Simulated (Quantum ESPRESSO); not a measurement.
# Mn3ZnN: which magnetic order is lowest

A self-consistent run ends on one state, which hangs on the start. Several orders of Mn3ZnN are started in Quantum ESPRESSO and their energies compared.

Calculated with Quantum ESPRESSO 7.5; LDA; plane waves with GBRV 1.5 LDA potentials, no spin-orbit coupling.

**1. Set-up**

Symmetry: Pm-3m, No. 221, cubic system. Conventional cell: a = 3.902 Å, b = 3.902 Å, c = 3.902 Å, α = 90.00°, β = 90.00°, γ = 90.00°. Nearest to Mn lie 2 N at 1.95 Å. Nearest to Zn lie 12 Mn at 2.76 Å. Nearest to N lie 6 Mn at 1.95 Å. Farther neighbours and most contacts between anions are not listed.

As a file:

```cif
data_structure
_symmetry_space_group_name_H-M 'P 1'
_symmetry_Int_Tables_number 1
_cell_length_a 3.9020
_cell_length_b 3.9020
_cell_length_c 3.9020
_cell_angle_alpha 90.000
_cell_angle_beta 90.000
_cell_angle_gamma 90.000
_cell_volume 59.41
loop_
_atom_site_label
_atom_site_type_symbol
_atom_site_fract_x
_atom_site_fract_y
_atom_site_fract_z
_atom_site_occupancy
Mn1 Mn 0.00000 0.50000 0.50000 1
Mn2 Mn 0.50000 0.00000 0.50000 1
Mn3 Mn 0.50000 0.50000 0.00000 1
Zn4 Zn 0.00000 0.00000 0.00000 1
N5 N 0.50000 0.50000 0.50000 1
```

The cell comes from the Crystallography Open Database.

**2. Run 1 (ferro +++)**

The signs are those of the starting moments on the seeded atoms, the atoms that are given a moment.

File pw.in:

```
&CONTROL
  calculation = 'scf'
  prefix = 'pwscf'
  outdir = './tmp'
  pseudo_dir = './pseudo'
  disk_io = 'nowf'
/
&SYSTEM
  ibrav = 0
  nat = 5
  ntyp = 3
  ecutwfc = 40
  ecutrho = 280
  nbnd = 51
  occupations = 'smearing'
  smearing = 'fd'
  degauss = 0.00734986
  nspin = 2
  starting_magnetization(1) = 0.2333
  starting_magnetization(2) = 0
  starting_magnetization(3) = 0
/
&ELECTRONS
  conv_thr = 1d-08
  electron_maxstep = 150
  mixing_beta = 0.3
/
ATOMIC_SPECIES
Mn     54.9380 mn_lda_v1.5.uspp.F.UPF
Zn     65.3800 zn_lda_v1.uspp.F.UPF
N      14.0070 n_lda_v1.2.uspp.F.UPF
CELL_PARAMETERS angstrom
   3.9020000000    0.0000000000    0.0000000000
   0.0000000000    3.9020000000    0.0000000000
   0.0000000000    0.0000000000    3.9020000000
ATOMIC_POSITIONS crystal
Mn      0.0000000000    0.5000000000    0.5000000000
Mn      0.5000000000    0.0000000000    0.5000000000
Mn      0.5000000000    0.5000000000    0.0000000000
Zn      0.0000000000    0.0000000000    0.0000000000
N       0.5000000000    0.5000000000    0.5000000000
K_POINTS automatic
6 6 6 0 0 0
```

Launch:

```sh
$ OMP_NUM_THREADS=1 mpirun -n 4 pw.x -nk 4 -in pw.in > pw.out
```

Log:

```text
Program PWSCF v.7.5 starts

     Message from routine setup:
     using ibrav=0 with symmetry is DISCOURAGED, use correct ibrav instead

     K-points division:     npool     =       4
     Subspace diagonalization in iterative solution of the eigenvalue problem:

     G-vector sticks info
     --------------------
     sticks:   dense  smooth     PW     G-vecs:    dense   smooth      PW
     Sum        1201     681    221                31559    13613    2373

     Using Slab Decomposition

     bravais-lattice index     =            0
     lattice parameter (alat)  =       7.3737  a.u.
     unit-cell volume          =     400.9206 (a.u.)^3
     number of atoms/cell      =            5
     number of atomic types    =            3
     number of electrons       =        70.00
     number of Kohn-Sham states=           51
     kinetic-energy cutoff     =      40.0000  Ry
     charge density cutoff     =     280.0000  Ry
     scf convergence threshold =      1.0E-08
     mixing beta               =       0.3000
     number of iterations used =            8  plain     mixing
     Exchange-correlation= SLA  PZ   NOGX NOGC
                           (   1   1   0   0   0   0   0)

     celldm(1)=   7.373711  celldm(2)=   0.000000  celldm(3)=   0.000000
     celldm(4)=   0.000000  celldm(5)=   0.000000  celldm(6)=   0.000000

     crystal axes: (cart. coord. in units of alat)
               a(1) = (   1.000000   0.000000   0.000000 )
               a(2) = (   0.000000   1.000000   0.000000 )
               a(3) = (   0.000000   0.000000   1.000000 )

     reciprocal axes: (cart. coord. in units 2 pi/alat)
               b(1) = (  1.000000  0.000000  0.000000 )
               b(2) = (  0.000000  1.000000  0.000000 )
               b(3) = (  0.000000  0.000000  1.000000 )

     PseudoPot. # 1 for Mn read from file:
     mn_lda_v1.5.uspp.F.UPF
     Pseudo is Ultrasoft + core correction, Zval = 15.0
     Generated by new atomic code, or converted to UPF format
     Using radial grid of  859 points,  6 beta functions with:
                l(1) =   0
                l(2) =   0
                l(3) =   1
                l(4) =   1
                l(5) =   2
                l(6) =   2
     Q(r) pseudized with  8 coefficients,  rinner =    0.950   0.950   0.950
                                                       0.950   0.950

     PseudoPot. # 2 for Zn read from file:
     zn_lda_v1.uspp.F.UPF
     Pseudo is Ultrasoft, Zval = 20.0
     Generated by new atomic code, or converted to UPF format
     Using radial grid of  943 points,  6 beta functions with:
                l(1) =   0
                l(2) =   0
                l(3) =   1
                l(4) =   1
                l(5) =   2
                l(6) =   2
     Q(r) pseudized with  8 coefficients,  rinner =    1.100   1.100   1.100
                                                       1.100   1.100

     PseudoPot. # 3 for N  read from file:
     n_lda_v1.2.uspp.F.UPF
     Pseudo is Ultrasoft + core correction, Zval =  5.0
     Generated by new atomic code, or converted to UPF format
     Using radial grid of  729 points,  4 beta functions with:
                l(1) =   0
                l(2) =   0
                l(3) =   1
                l(4) =   1
     Q(r) pseudized with  8 coefficients,  rinner =    0.900   0.900   0.900

     atomic species   valence    mass     pseudopotential
     Mn               15.00    54.93800     Mn( 1.00)
     Zn               20.00    65.38000     Zn( 1.00)
     N                 5.00    14.00700     N ( 1.00)

     Starting magnetic structure
     atomic species   magnetization
     Mn              0.233
     Zn              0.000
     N               0.000

     48 Sym. Ops., with inversion, found

   Cartesian axes

     site n.     atom                  positions (alat units)
         1        Mn     tau(   1) = (   0.0000000   0.5000000   0.5000000  )
         2        Mn     tau(   2) = (   0.5000000   0.0000000   0.5000000  )
         3        Mn     tau(   3) = (   0.5000000   0.5000000   0.0000000  )
         4        Zn     tau(   4) = (   0.0000000   0.0000000   0.0000000  )
         5        N      tau(   5) = (   0.5000000   0.5000000   0.5000000  )

     number of k points=    20  Fermi-Dirac smearing, width (Ry)=  0.0073
                       cart. coord. in units 2pi/alat
        k(    1) = (   0.0000000   0.0000000   0.0000000), wk =   0.0046296
        k(    2) = (   0.0000000   0.0000000   0.1666667), wk =   0.0277778
        k(    3) = (   0.0000000   0.0000000   0.3333333), wk =   0.0277778
        k(    4) = (   0.0000000   0.0000000  -0.5000000), wk =   0.0138889
        k(    5) = (   0.0000000   0.1666667   0.1666667), wk =   0.0555556
        [... 15 further k-points ...]

     Dense  grid:    31559 G-vectors     FFT dimensions: (  40,  40,  40)

     Smooth grid:    13613 G-vectors     FFT dimensions: (  30,  30,  30)

     Check: negative core charge=   -0.000057
     Generating pointlists ...
     new r_m :   0.2063 (alat units)  1.5208 (a.u.) for type    1
     new r_m :   0.2917 (alat units)  2.1508 (a.u.) for type    2
     new r_m :   0.2063 (alat units)  1.5208 (a.u.) for type    3

     Initial potential from superposition of free atoms

     starting charge      68.4997, renormalised to      70.0000
     Starting wfcs are   56 randomized atomic wfcs

     Self-consistent Calculation

     iteration #  1     ecut=    40.00 Ry     beta= 0.30
     Davidson diagonalization with overlap
     ethr =  1.00E-02,  avg # of iterations =  3.0

     total energy              =   -1107.00308299 Ry
     estimated scf accuracy    <      19.55065701 Ry

     total magnetization       =     7.54 Bohr mag/cell
     absolute magnetization    =     7.75 Bohr mag/cell

     iteration #  2     ecut=    40.00 Ry     beta= 0.30
     Davidson diagonalization with overlap
     ethr =  1.00E-02,  avg # of iterations =  2.2

     total energy              =   -1114.59925671 Ry
     estimated scf accuracy    <      10.16964275 Ry

     total magnetization       =     6.04 Bohr mag/cell
     absolute magnetization    =     6.46 Bohr mag/cell

     iteration #  3     ecut=    40.00 Ry     beta= 0.30
     Davidson diagonalization with overlap
     ethr =  1.00E-02,  avg # of iterations =  1.9

     total energy              =   -1115.06493157 Ry
     estimated scf accuracy    <       1.55080278 Ry

     total magnetization       =     7.69 Bohr mag/cell
     absolute magnetization    =     8.22 Bohr mag/cell

     [... further iterations left out ...]

     iteration # 15     ecut=    40.00 Ry     beta= 0.30
     Davidson diagonalization with overlap
     ethr =  1.98E-08,  avg # of iterations =  2.0

     total energy              =   -1115.02583611 Ry
     estimated scf accuracy    <       0.00000320 Ry

     total magnetization       =     5.64 Bohr mag/cell
     absolute magnetization    =     6.15 Bohr mag/cell

     iteration # 16     ecut=    40.00 Ry     beta= 0.30
     Davidson diagonalization with overlap
     ethr =  4.58E-09,  avg # of iterations =  2.5

     total energy              =   -1115.02584011 Ry
     estimated scf accuracy    <       0.00000008 Ry

     total magnetization       =     5.62 Bohr mag/cell
     absolute magnetization    =     6.13 Bohr mag/cell

     iteration # 17     ecut=    40.00 Ry     beta= 0.30
     Davidson diagonalization with overlap
     ethr =  1.08E-10,  avg # of iterations =  2.0

     total energy              =   -1115.02584012 Ry
     estimated scf accuracy    <       0.00000004 Ry

     total magnetization       =     5.62 Bohr mag/cell
     absolute magnetization    =     6.13 Bohr mag/cell

     iteration # 18     ecut=    40.00 Ry     beta= 0.30
     Davidson diagonalization with overlap
     ethr =  6.33E-11,  avg # of iterations =  2.0

     Magnetic moment per site  (integrated on atomic sphere of radius R)
     atom   1 (R=0.206)  charge= 12.0101  magn=  1.6928
     atom   2 (R=0.206)  charge= 12.0101  magn=  1.6928
     atom   3 (R=0.206)  charge= 12.0101  magn=  1.6928
     atom   4 (R=0.292)  charge= 18.9378  magn= -0.0578
     atom   5 (R=0.206)  charge=  4.2637  magn= -0.1148

     End of self-consistent calculation

     [... lines left out ...]
     the Fermi energy is    15.0857 ev

!    total energy              =   -1115.02584013 Ry
     estimated scf accuracy    <          2.1E-09 Ry
     smearing contrib. (-TS)   =      -0.01442761 Ry
     internal energy E=F+TS    =   -1115.01141252 Ry

     The total energy is F=E-TS. E is the sum of the following terms:
     one-electron contribution =    -646.49347323 Ry
     hartree contribution      =     356.64850445 Ry
     xc contribution           =    -125.44732723 Ry
     ewald contribution        =    -699.71911651 Ry

     total magnetization       =     5.62 Bohr mag/cell
     absolute magnetization    =     6.13 Bohr mag/cell

     convergence has been achieved in  18 iterations

=------------------------------------------------------------------------------=
   JOB DONE.
=------------------------------------------------------------------------------=
```

It took 22 s on 4 MPI ranks of Arm Neoverse V2, shared host; peak memory 0.43 GiB.

Spin moment in the atom's sphere by atom:

```csv
atom,spin moment in the atom's sphere (μB)
Mn1,1.69
Mn2,1.69
Mn3,1.69
Zn4,-0.06
N5,-0.11
```

Read from the output:

```
smearing term TS       : 0.1963 eV
magnetization          : 5.619 μB
absolute magnetization : 6.127 μB
final state            : ferromagnetic
```

Spin density in the ac plane at fractional y = 0.500, with atoms of Mn and N within 0.2 Å of it.

Ten even steps from '0' (-0.1 e/Å³) to '9' (2.9 e/Å³), each cell a mean:
```
00001256410000
00000122210000
00000000000000
00000000000000
21000000000011
74100000000024
95100000000026
84100000000025
32100000000012
10000000000001
00000000000000
00000111100000
00000245410000
00001389720000
```
Columns run along a (3.9 Å), rows up along c (3.9 Å). Atoms in or near the plane, at fractional coordinates: Mn at (0.00, 0.50), Mn at (0.50, 0.00), N at (0.50, 0.50).

Valence density in the ac plane at fractional y = 0.500, with atoms of Mn and N within 0.2 Å of it. It is the smooth field of the valence electrons, not physical close to the nuclei.

Ten even steps from '_' (0 e/Å³) to '@' (17 e/Å³), each cell a mean:
```
__________--%%@@##..________
__________..--==::__________
____________________________
____________________________
::..______________________..
@@**..______......______::##
**%%::____........______==@@
@@##..____........______--%%
==::________....________..--
____________________________
____________________________
____________..::..__________
__________::##%%**..________
__________==@@**@@::________
```
Columns run along a (3.9 Å), rows up along c (3.9 Å). Atoms in or near the plane, at fractional coordinates: Mn at (0.00, 0.50), Mn at (0.50, 0.00), N at (0.50, 0.50).

(Part 1 of 2 ends here.)

[Logs and program files are shortened in this print: banners, set-up blocks, solver, clock and traceback lines can be left out without a mark of their own.]

[Logs are printed without paths, hosts, clocks, repeated set-up lines and the standing remarks that a program may print on its own settings, such as how far it seeks lower states.]

[Hosts, paths, dates, database ids (printed as entryN), source tags and the programs' standing remarks are cut or masked in the printed files.]

[Where a cell is said to come from a database of computed structures, the database is the Materials Project.]
